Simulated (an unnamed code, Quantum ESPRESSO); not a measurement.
# Tuning the work function of Rh(100), part 5 of 9

Wanted: work-function changes of Rh(100) along a row of adsorbates.

Quantum ESPRESSO 7.5; plane-wave DFT, PBEsol, GBRV ultrasoft pseudopotentials; geometry by the unnamed code with PAW datasets.

So far. Step 8 (Self-consistent run, Ag overlayer): The covered face stands at 4.66 eV against 5.25 eV when clean. Step 8 (Self-consistent run, Ag overlayer): Inside the slab this potential holds the local part of the pseudopotentials, which can be repulsive at the nuclei; only its value in the vacuum has a meaning of its own.

## 9. Projected density of states, Ag overlayer

Input file Ag.pdos.in:

```
&projwfc
  prefix = 'Ag.esm'
  outdir = './out'
  filpdos = 'Ag.pdos'
  Emin = -12.938
  Emax = -0.938
  DeltaE = 0.1
  ngauss = 0
  degauss = 0.01
/
```

Started as:

```bash
$ OMP_NUM_THREADS=1 mpirun -n 4 projwfc.x -in Ag.pdos.in > Ag.pdos.out
```

Numbers of over 12 decimals in the logs are rounded to 6 here.

The program printed:

```text
[banner, memory and clock lines left out]
Program PROJWFC v.7.5 starts

          URL

     ./out/Ag.esm.save/

     IMPORTANT: XC functional enforced from input :
     Exchange-correlation= PBESOL
                           (   1   4  10   8   0   0   0)
     Any further DFT definition will be discarded
     Please, verify this is what you really want

     negative rho (up, down):  2.868E-01 0.000E+00

     Gaussian broadening (read from input): ngauss,degauss=   0    0.010000

     Calling projwave ....
     one sub-group per band group will be used

     linear algebra parallelized on   4 procs

  Problem Sizes
  natomwfc =           73
  nx       =           37
  nbnd     =           56
  nkstot   =           21
  npwx     =         1391
  nkb      =          133

     Atomic states used for projection
     (read from pseudopotential files):

     state #   1: atom   1 (Rh ), wfc  1 (l=1 m= 1)
     state #   2: atom   1 (Rh ), wfc  1 (l=1 m= 2)
     state #   3: atom   1 (Rh ), wfc  1 (l=1 m= 3)
     state #   4: atom   1 (Rh ), wfc  2 (l=2 m= 1)
     state #   5: atom   1 (Rh ), wfc  2 (l=2 m= 2)
     state #   6: atom   1 (Rh ), wfc  2 (l=2 m= 3)
     state #   7: atom   1 (Rh ), wfc  2 (l=2 m= 4)
     state #   8: atom   1 (Rh ), wfc  2 (l=2 m= 5)
     state #   9: atom   1 (Rh ), wfc  3 (l=0 m= 1)
     state #  10: atom   1 (Rh ), wfc  4 (l=1 m= 1)
     state #  11: atom   1 (Rh ), wfc  4 (l=1 m= 2)
     state #  12: atom   1 (Rh ), wfc  4 (l=1 m= 3)
     state #  13: atom   2 (Rh ), wfc  1 (l=1 m= 1)
     state #  14: atom   2 (Rh ), wfc  1 (l=1 m= 2)
     state #  15: atom   2 (Rh ), wfc  1 (l=1 m= 3)
     state #  16: atom   2 (Rh ), wfc  2 (l=2 m= 1)
     state #  17: atom   2 (Rh ), wfc  2 (l=2 m= 2)
     state #  18: atom   2 (Rh ), wfc  2 (l=2 m= 3)
     state #  19: atom   2 (Rh ), wfc  2 (l=2 m= 4)
     state #  20: atom   2 (Rh ), wfc  2 (l=2 m= 5)
     state #  21: atom   2 (Rh ), wfc  3 (l=0 m= 1)
     state #  22: atom   2 (Rh ), wfc  4 (l=1 m= 1)
     state #  23: atom   2 (Rh ), wfc  4 (l=1 m= 2)
     state #  24: atom   2 (Rh ), wfc  4 (l=1 m= 3)
     state #  25: atom   3 (Rh ), wfc  1 (l=1 m= 1)
     state #  26: atom   3 (Rh ), wfc  1 (l=1 m= 2)
     state #  27: atom   3 (Rh ), wfc  1 (l=1 m= 3)
     state #  28: atom   3 (Rh ), wfc  2 (l=2 m= 1)
     state #  29: atom   3 (Rh ), wfc  2 (l=2 m= 2)
     state #  30: atom   3 (Rh ), wfc  2 (l=2 m= 3)
     state #  31: atom   3 (Rh ), wfc  2 (l=2 m= 4)
     state #  32: atom   3 (Rh ), wfc  2 (l=2 m= 5)
     state #  33: atom   3 (Rh ), wfc  3 (l=0 m= 1)
     state #  34: atom   3 (Rh ), wfc  4 (l=1 m= 1)
     state #  35: atom   3 (Rh ), wfc  4 (l=1 m= 2)
     state #  36: atom   3 (Rh ), wfc  4 (l=1 m= 3)
     state #  37: atom   4 (Rh ), wfc  1 (l=1 m= 1)
     state #  38: atom   4 (Rh ), wfc  1 (l=1 m= 2)
     state #  39: atom   4 (Rh ), wfc  1 (l=1 m= 3)
     state #  40: atom   4 (Rh ), wfc  2 (l=2 m= 1)
     state #  41: atom   4 (Rh ), wfc  2 (l=2 m= 2)
     state #  42: atom   4 (Rh ), wfc  2 (l=2 m= 3)
     state #  43: atom   4 (Rh ), wfc  2 (l=2 m= 4)
     state #  44: atom   4 (Rh ), wfc  2 (l=2 m= 5)
     state #  45: atom   4 (Rh ), wfc  3 (l=0 m= 1)
     state #  46: atom   4 (Rh ), wfc  4 (l=1 m= 1)
     state #  47: atom   4 (Rh ), wfc  4 (l=1 m= 2)
     state #  48: atom   4 (Rh ), wfc  4 (l=1 m= 3)
     state #  49: atom   5 (Rh ), wfc  1 (l=1 m= 1)
     state #  50: atom   5 (Rh ), wfc  1 (l=1 m= 2)
     state #  51: atom   5 (Rh ), wfc  1 (l=1 m= 3)
     state #  52: atom   5 (Rh ), wfc  2 (l=2 m= 1)
     state #  53: atom   5 (Rh ), wfc  2 (l=2 m= 2)
     state #  54: atom   5 (Rh ), wfc  2 (l=2 m= 3)
     state #  55: atom   5 (Rh ), wfc  2 (l=2 m= 4)
     state #  56: atom   5 (Rh ), wfc  2 (l=2 m= 5)
     state #  57: atom   5 (Rh ), wfc  3 (l=0 m= 1)
     state #  58: atom   5 (Rh ), wfc  4 (l=1 m= 1)
     state #  59: atom   5 (Rh ), wfc  4 (l=1 m= 2)
     state #  60: atom   5 (Rh ), wfc  4 (l=1 m= 3)
     state #  61: atom   6 (Ag ), wfc  1 (l=0 m= 1)
     state #  62: atom   6 (Ag ), wfc  2 (l=1 m= 1)
     state #  63: atom   6 (Ag ), wfc  2 (l=1 m= 2)
     state #  64: atom   6 (Ag ), wfc  2 (l=1 m= 3)
     state #  65: atom   6 (Ag ), wfc  3 (l=2 m= 1)
     state #  66: atom   6 (Ag ), wfc  3 (l=2 m= 2)
     state #  67: atom   6 (Ag ), wfc  3 (l=2 m= 3)
     state #  68: atom   6 (Ag ), wfc  3 (l=2 m= 4)
     state #  69: atom   6 (Ag ), wfc  3 (l=2 m= 5)
     state #  70: atom   6 (Ag ), wfc  4 (l=0 m= 1)
     state #  71: atom   6 (Ag ), wfc  5 (l=1 m= 1)
     state #  72: atom   6 (Ag ), wfc  5 (l=1 m= 2)
     state #  73: atom   6 (Ag ), wfc  5 (l=1 m= 3)

[... projections of each state ...]
Lowdin Charges:

     Atom #   1: total charge =  14.9584, s =  0.3399,
     Atom #   1: total charge =  14.9584, p =  6.7394, pz=  2.1751, px=  2.2822, py=  2.2822,
     Atom #   1: total charge =  14.9584, d =  7.8790, dz2=  1.6741, dxz=  1.5699, dyz=  1.5699, dx2-y2=  1.5074, dxy=  1.5577,
     Atom #   2: total charge =  15.0128, s =  0.2973,
     Atom #   2: total charge =  15.0128, p =  6.9682, pz=  2.3371, px=  2.3155, py=  2.3155,
     Atom #   2: total charge =  15.0128, d =  7.7474, dz2=  1.6603, dxz=  1.4737, dyz=  1.4737, dx2-y2=  1.5237, dxy=  1.6161,
     Atom #   3: total charge =  14.9895, s =  0.2910,
     Atom #   3: total charge =  14.9895, p =  6.9316, pz=  2.3148, px=  2.3084, py=  2.3084,
     Atom #   3: total charge =  14.9895, d =  7.7669, dz2=  1.6316, dxz=  1.4955, dyz=  1.4955, dx2-y2=  1.4773, dxy=  1.6669,
     Atom #   4: total charge =  14.9817, s =  0.2921,
     Atom #   4: total charge =  14.9817, p =  6.9413, pz=  2.3165, px=  2.3124, py=  2.3124,
     Atom #   4: total charge =  14.9817, d =  7.7482, dz2=  1.6581, dxz=  1.4807, dyz=  1.4807, dx2-y2=  1.5176, dxy=  1.6111,
     Atom #   5: total charge =  15.0581, s =  0.2867,
     Atom #   5: total charge =  15.0581, p =  6.9259, pz=  2.3214, px=  2.3022, py=  2.3022,
     Atom #   5: total charge =  15.0581, d =  7.8456, dz2=  1.6656, dxz=  1.5262, dyz=  1.5262, dx2-y2=  1.5073, dxy=  1.6203,
     Atom #   6: total charge =  18.9263, s =  2.3988,
     Atom #   6: total charge =  18.9263, p =  6.8061, pz=  2.1653, px=  2.3204, py=  2.3204,
     Atom #   6: total charge =  18.9263, d =  9.7213, dz2=  1.9639, dxz=  1.9437, dyz=  1.9437, dx2-y2=  1.9161, dxy=  1.9539,
     Spilling Parameter:   0.0008

Note: The following floating-point exceptions are signalling: IEEE_DIVIDE_BY_ZERO IEEE_UNDERFLOW_FLAG
Note: The following floating-point exceptions are signalling: IEEE_DIVIDE_BY_ZERO IEEE_UNDERFLOW_FLAG
Note: The following floating-point exceptions are signalling: IEEE_DIVIDE_BY_ZERO IEEE_UNDERFLOW_FLAG
Note: The following floating-point exceptions are signalling: IEEE_DIVIDE_BY_ZERO IEEE_UNDERFLOW_FLAG
```

Read from the output:

```
spilling of the projection : 8.00e-4
```

Projected DOS an atom over height of the atomic layer and energy from the Fermi level. Columns are the atomic layers from the bottom up.

Ten even steps from '_' (0.00 states/eV) to '@' (3.99 states/eV), each cell a mean:
```
........::__
========--__
==----====__
**--::--==..
++------==__
++::==--++..
==::::::--..
**------==..
----====--::
==++**++==**
--::------@@
::--::----##
----::--::##
--==::----##
::++------##
..==++==--##
__::----..::
____________
____________
____________
____________
____________
```
Columns: height of the atomic layer (Å) from -4.90 to 4.90 (not evenly spaced); rows upwards: energy from the Fermi level (eV) from -8.00 to 1.10.

The atomic orbitals miss 0.1 % of the occupied states; for empty states the projections can miss much more.

## 10. Relaxation with the unnamed code, Au overlayer

Level of this step: plane-wave DFT, PBE, unnamed-code PAW (unnamed code).

System of this step: Rh(100), 5 layers, one monolayer of Au on hollow sites. The cell holds 6 atoms: 5 Rh and 1 Au. Its edges and angles: a = 2.687 Å, b = 2.687 Å, c = 26.600 Å, α = 90.0°, β = 90.0°, γ = 90.0°. It derives from Rh. Vacuum lies along c.

Input file input.yaml:

```yaml
crystal:
  lattice:
    - [2.6870057685, 0.0, 0.0]
    - [0.0, 2.6870057685, 0.0]
    - [0.0, 0.0, 26.6]
  atoms:
    - { symbol: Rh, position: [0.0, 0.0, 0.3120300752] }
    - { symbol: Rh, position: [0.5, 0.5, 0.3834586466] }
    - { symbol: Rh, position: [0.0, 0.0, 0.454887218] }
    - { symbol: Rh, position: [0.5, 0.5, 0.5263157895] }
    - { symbol: Rh, position: [0.0, 0.0, 0.5977443609] }
    - { symbol: Au, position: [0.5, 0.5, 0.6740369979] }
kpoints:
  mp_grid: { grid: [10, 10, 1] }
hamiltonian:
  xc: pbe
scf:
  occupations: { method: fermi_dirac, width: 0.1 }
  convergence: { dr2_threshold: 1.0e-08 }
efield:
  axis: 3
  dipole_correction: true
  ramp_position: 0.97
  ramp_width: 0.04
relax:
  f_tol: 0.01
  constraints: [{ sites: [0, 1, 2] }]
output:
  write_potential: true
  write_density: true
  volumetric_format: npy
```

Started as:

```bash
$ dft run input.yaml --threads 4 --pin off --max-ram 8192MiB --backend cpu --events-out ev --progress --plain --runs-dir out
```

The program printed:

```text
[...]
Crystal: 6 atoms, lattice volume = 192.052 Å³
Basis set: ecut = 420 eV, 3797 PW (Γ), exchange–correlation on 36×36×360 points (8 copies of the dense FFT grid, shifted against one another)
Bands: 63, of which v1, the nominal top of the filled ones, is band 52 counted from 1 (51 counted from 0)
Symmetry: 8 space group operations
[...]
F+E_penalty+E_count = -45162.18615124 eV   max|allowed force component| = 3.374e-3 eV/Å
  atoms:
    - { symbol: Rh, position: [0.0, 0.0, 0.312030] }
    - { symbol: Rh, position: [0.5, 0.5, 0.3834586466] }
    - { symbol: Rh, position: [0.0, 0.0, 0.454887218] }
    - { symbol: Rh, position: [0.5, 0.5, 0.528328] }
    - { symbol: Rh, position: [0, 0.0, 0.598711] }
    - { symbol: Au, position: [0.5, 0.5, 0.680705] }
[key lines of the parts left out:]
SCF converged after 8 iterations
Free energy (F): -45162.186151 eV
Fermi energy:    6.959802 eV
Dipole field:    D = -0.005020 V/Å  (p = -0.005328 e·Å, saw-weighted, corrected)
Work function:   Φ+ = 5.2060 eV   Φ− = 5.0724 eV
```

The job ended after 32 s (4 threads; peak memory 0.63 GiB; 2 min of CPU time).

Step by step:

| step | energy less that of the first step (eV) | largest force component (eV/Å) |
| --- | --- | --- |
| 1 | 0.0000 | 0.8838 |
| 2 | -0.0622 | 0.3039 |
| 3 | -0.0677 | 0.1118 |
| 4 | -0.0688 | 0.0034 |

Forces are held to the 8 operations that the run works with; a distortion that breaks them can't arise in this run.

The atoms that moved most (Å):

| atom | dx | dy | dz | length |
| --- | --- | --- | --- | --- |
| Au6 | 0.000 | 0.000 | 0.177 | 0.177 |
| Rh4 | 0.000 | 0.000 | 0.054 | 0.054 |
| Rh5 | 0.000 | 0.000 | 0.026 | 0.026 |

Final coordinates:

```cif
data_structure
_symmetry_space_group_name_H-M 'P 1'
_symmetry_Int_Tables_number 1
_cell_length_a 2.6870
_cell_length_b 2.6870
_cell_length_c 26.6000
_cell_angle_alpha 90.000
_cell_angle_beta 90.000
_cell_angle_gamma 90.000
_cell_volume 192.05
loop_
_atom_site_label
_atom_site_type_symbol
_atom_site_fract_x
_atom_site_fract_y
_atom_site_fract_z
_atom_site_occupancy
Rh1 Rh 0.00000 0.00000 0.31203 1
Rh2 Rh 0.50000 0.50000 0.38346 1
Rh3 Rh 0.00000 0.00000 0.45489 1
Rh4 Rh 0.50000 0.50000 0.52833 1
Rh5 Rh 0.00000 0.00000 0.59871 1
Au6 Au 0.50000 0.50000 0.68071 1
```

The relaxation lowers the energy by 11 meV an atom. Held were the atoms numbered 1, 2 and 3; the forces quoted are those on the free ones.

This step gave:

- free energy: -45162.1862 eV
- energy at zero smearing: -45162.0472 eV
- smearing term TS: 0.2780 eV
- Fermi energy: 6.960 eV
- work function of the upper face: 5.206 eV
- dipole along the normal: -0.005328 e·Å

(Part 5 of 9 ends here.)

[Logs are printed without paths, hosts, clocks, repeated set-up lines and the standing remarks that a program may print on its own settings, such as how far it seeks lower states.]

[Hosts, paths, dates, database ids (printed as entryN), source tags and the programs' standing remarks are cut or masked in the printed files.]

[Maps of the electrostatic potential energy from the unnamed code leave out the sawtooth potential of an applied field or a dipole correction, so their vacuum need not be flat; planar profiles and work functions include it.]
